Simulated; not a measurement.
# Rb2TcF6 (started from the K2PtCl6 type) (Fm-3m): how robust is the cRPA U?, part 2 of 2

Wanted: the sensitivity and cost of U and J for Rb2TcF6 (started from the K2PtCl6 type) (Fm-3m).

Constrained RPA on PBEsol, plane waves, PAW.

So far. Step 3 (Changed: 2×2×2 mesh): On the Tc t2g shell, screening brings the on-site interaction from 13.3 eV down to U = 5.69 eV. Step 4 (Changed: smooth pair densities): On the Tc t2g shell, screening brings the on-site interaction from 13.2 eV down to U = 5.66 eV.

The structure was built from a prototype and need not be the compound's stable phase.

### 6. Changed: volume +3 %

The cell differs from the one that the last finished run ended in (a 6.076 → 6.136 Å, b 6.076 → 6.136 Å, c 6.076 → 6.136 Å).

input.yaml reads:

```yaml
crystal:
  lattice:
    - [4.3390542269, 0.0, 4.3390542269]
    - [4.3390542269, 4.3390542269, 0.0]
    - [0.0, 4.3390542269, 4.3390542269]
  atoms:
    - { symbol: Rb, position: [0.25, 0.25, 0.25] }
    - { symbol: Rb, position: [0.75, 0.75, 0.75] }
    - { symbol: Tc, position: [0.0, 0.0, 0.0] }
    - { symbol: F, position: [0.2250986423, 0.2250986423, 0.7749013577] }
    - { symbol: F, position: [0.7749013577, 0.7749013577, 0.2250986423] }
    - { symbol: F, position: [0.2250986423, 0.7749013577, 0.2250986423] }
    - { symbol: F, position: [0.7749013577, 0.2250986423, 0.7749013577] }
    - { symbol: F, position: [0.7749013577, 0.2250986423, 0.2250986423] }
    - { symbol: F, position: [0.2250986423, 0.7749013577, 0.7749013577] }
kpoints:
  mp_grid: { grid: [8, 8, 8] }
hamiltonian:
  xc: pbesol
scf:
  occupations: { method: gaussian, width: 0.08 }
  n_extra_bands: 19
  max_iter: 150
  lower_state_search: "off"
output:
  crpa:
    kmesh: [4, 4, 4]
    target_bands: [v2, c1]
    projections: [{ species: Tc, l: d, shell: 4, orbitals: [dxz, dyz, dxy] }]
  local_orbitals:
    kmesh: [8, 8, 8]
    orbitals: [{ species: Tc, l: d, shell: 4, orbitals: [dxz, dyz, dxy] }]
    window: { bands: [v2, c1] }
    seedname: lo
```

Started as:

```
$ dft run input.yaml --threads 4 --pin off --max-ram 14745MiB --backend cpu --events-out ev --progress --plain --runs-dir out
```

Numbers of over 12 decimals in the logs are rounded to 6 here.

What it wrote:

```text
[...]
Crystal: 9 atoms, lattice volume = 163.386 Å³
Basis set: ecut = 500 eV, 4111 PW (Γ)
Bands: 57, of which v1, the nominal top of the filled ones, is band 38 counted from 1 (37 counted from 0)
Symmetry: 48 space group operations
[...]
k-points: 29 of 512
[...]
k-point 28: bands = [... 34 lower, 0.7348, 0.7348, 4.8715, 4.8715, 4.9516, 7.9433, 8.2225, 11.0842, ... 15 higher]
[...]
χ-basis size per q: N_G = 576..609
[...]
Site 2, 4D, 3 of 5 d orbitals (Wannier functions 1, 2, 3; wannier90's mr 2, 3, 5):
      screened: U = 5.6463 eV, U' = 4.8850 eV, J = 0.3354 eV
      screened, to within: U = 2.0e-2 eV, U' = 2.0e-2 eV, J = 4.6e-4 eV
      bare: V = 13.1928 eV, V' = 12.0998 eV, J = 0.4651 eV
[...]
[key lines of the parts left out:]
SCF converged after 11 iterations
Free energy (F): -16579.242134 eV
Fermi energy:    4.880473 eV
```

The job ended after 3 min (4 threads of Arm Neoverse V2, shared host; peak memory 1.2 GiB).

Numbers from this step:

* U: 5.646 eV
* U prime (inter-orbital): 4.885 eV
* J: 0.3354 eV
* bare V: 13.19 eV
* bare J: 0.4651 eV
* stated bound on U: 0.01913 eV
* U over bare V: 0.4280
* electrons in the window: 3.000
* head of the constrained inverse dielectric matrix: 0.4665
* least eigenvalue of the projection's overlap: 0.7386
* target functions: 3
* bands in the sums: 78
* r.m.s. miss of the model bands: 2.24e-6 eV
* width of the target bands: 0.1571 eV
* weight of the projected orbitals in the window: 0.7427

On the Tc t2g shell, screening brings the on-site interaction from 13.2 eV down to U = 5.65 eV.

### 7. Changed: PBE

This step: constrained RPA on PBE, plane waves, PAW.

input.yaml, as its differences from that of step 6:

```diff
@@ -2,5 +2,5 @@
   lattice:
-    - [4.3390542269, 0.0, 4.3390542269]
-    - [4.3390542269, 4.3390542269, 0.0]
-    - [0.0, 4.3390542269, 4.3390542269]
+    - [4.29651174, 0.0, 4.29651174]
+    - [4.29651174, 4.29651174, 0.0]
+    - [0.0, 4.29651174, 4.29651174]
   atoms:
@@ -18,3 +18,3 @@
 hamiltonian:
-  xc: pbesol
+  xc: pbe
 scf:
@@ -29,6 +29 @@
     projections: [{ species: Tc, l: d, shell: 4, orbitals: [dxz, dyz, dxy] }]
-  local_orbitals:
-    kmesh: [8, 8, 8]
-    orbitals: [{ species: Tc, l: d, shell: 4, orbitals: [dxz, dyz, dxy] }]
-    window: { bands: [v2, c1] }
-    seedname: lo
```

What it wrote:

```text
[...]
Crystal: 9 atoms, lattice volume = 158.627 Å³
Basis set: ecut = 500 eV, 4015 PW (Γ)
Bands: 57, of which v1, the nominal top of the filled ones, is band 38 counted from 1 (37 counted from 0)
Symmetry: 48 space group operations
[...]
k-points: 29 of 512
[...]
k-point 28: bands = [... 34 lower, 1.0560, 1.0560, 5.3411, 5.3411, 5.4256, 8.5680, 8.8811, 11.7037, ... 15 higher]
[...]
χ-basis size per q: N_G = 537..588
[...]
Site 2, 4D, 3 of 5 d orbitals (Wannier functions 1, 2, 3; wannier90's mr 2, 3, 5):
      screened: U = 5.7020 eV, U' = 4.9349 eV, J = 0.3398 eV
      screened, to within: U = 2.0e-2 eV, U' = 2.0e-2 eV, J = 4.6e-4 eV
      bare: V = 13.2766 eV, V' = 12.1777 eV, J = 0.4699 eV
[...]
[key lines of the parts left out:]
SCF converged after 11 iterations
Free energy (F): -16787.977408 eV
Fermi energy:    5.350912 eV
```

Run time: 2.8 min. Hardware: 4 threads; peak memory 1.2 GiB; 11 min of CPU time.

This step gave:

| Item | Value |
| --- | --- |
| U | 5.702 eV |
| U prime (inter-orbital) | 4.935 eV |
| J | 0.3398 eV |
| bare V | 13.28 eV |
| bare J | 0.4699 eV |
| stated bound on U | 0.01905 eV |
| U over bare V | 0.4295 |
| electrons in the window | 3.000 |
| head of the constrained inverse dielectric matrix | 0.4659 |
| least eigenvalue of the projection's overlap | 0.7388 |
| target functions | 3 |
| bands in the sums | 78 |
| width of the target bands | 0.1659 eV |
| weight of the projected orbitals in the window | 0.7424 |

On the Tc t2g shell, screening brings the on-site interaction from 13.3 eV down to U = 5.70 eV.

### 8. Side by side

Times are wall times on 4 threads of Arm Neoverse V2, shared host, good to a factor of about two.

| run | bare V (eV) | U (eV) | J (eV) | bound on U (eV) | width (eV) | time |
| --- | --- | --- | --- | --- | --- | --- |
| target window | 13.20 | 5.649 | 0.336 | 0.0190 | 0.17 | 2.9 min |
| 2×2×2 mesh | 13.27 | 5.693 | 0.336 | 0.0196 | 0.17 | 19 s |
| smooth pair densities | 13.20 | 5.657 | 0.340 | 0.0022 | 0.17 | 4.2 min |
| volume +3 % | 13.19 | 5.646 | 0.335 | 0.0191 | 0.16 | 3 min |
| PBE | 13.28 | 5.702 | 0.340 | 0.0191 | 0.17 | 2.8 min |

### 9. Results

| Quantity | Value |
| --- | --- |
| target window | U 5.65 eV, J 0.34 eV |
| 2×2×2 mesh | U 5.69 eV, J 0.34 eV |
| smooth pair densities | U 5.66 eV, J 0.34 eV |
| volume +3 % | U 5.65 eV, J 0.34 eV |
| PBE | U 5.70 eV, J 0.34 eV |

What this shows: 2×2×2 mesh moves U by +0.04 eV at 0.11 times the time. Smooth pair densities moves U by +0.01 eV (within the solver's bounds, for the mean over orbitals). Volume +3 % moves U by −0.003 eV (within the solver's bounds, for the mean over orbitals). PBE moves U by +0.05 eV. The printed bound covers the solver alone, not the mesh, and no denser mesh than the base was run. The parent state is non-magnetic and the interaction static (zero frequency); U depends on the window and the orbitals, so it belongs to this model alone.

[Paths, hosts, dates, memory and timing lines, banners, echoed tables and standing remarks are left out of the program output.]

[Logs are printed without paths, hosts, clocks, repeated set-up lines and the standing remarks that a program may print on its own settings, such as how far it seeks lower states.]

[Runs of the session that timed out or met a known fault of the program may be left out.]

[Hosts, paths, dates, database ids (printed as entryN), source tags and the programs' standing remarks are cut or masked in the printed files.]
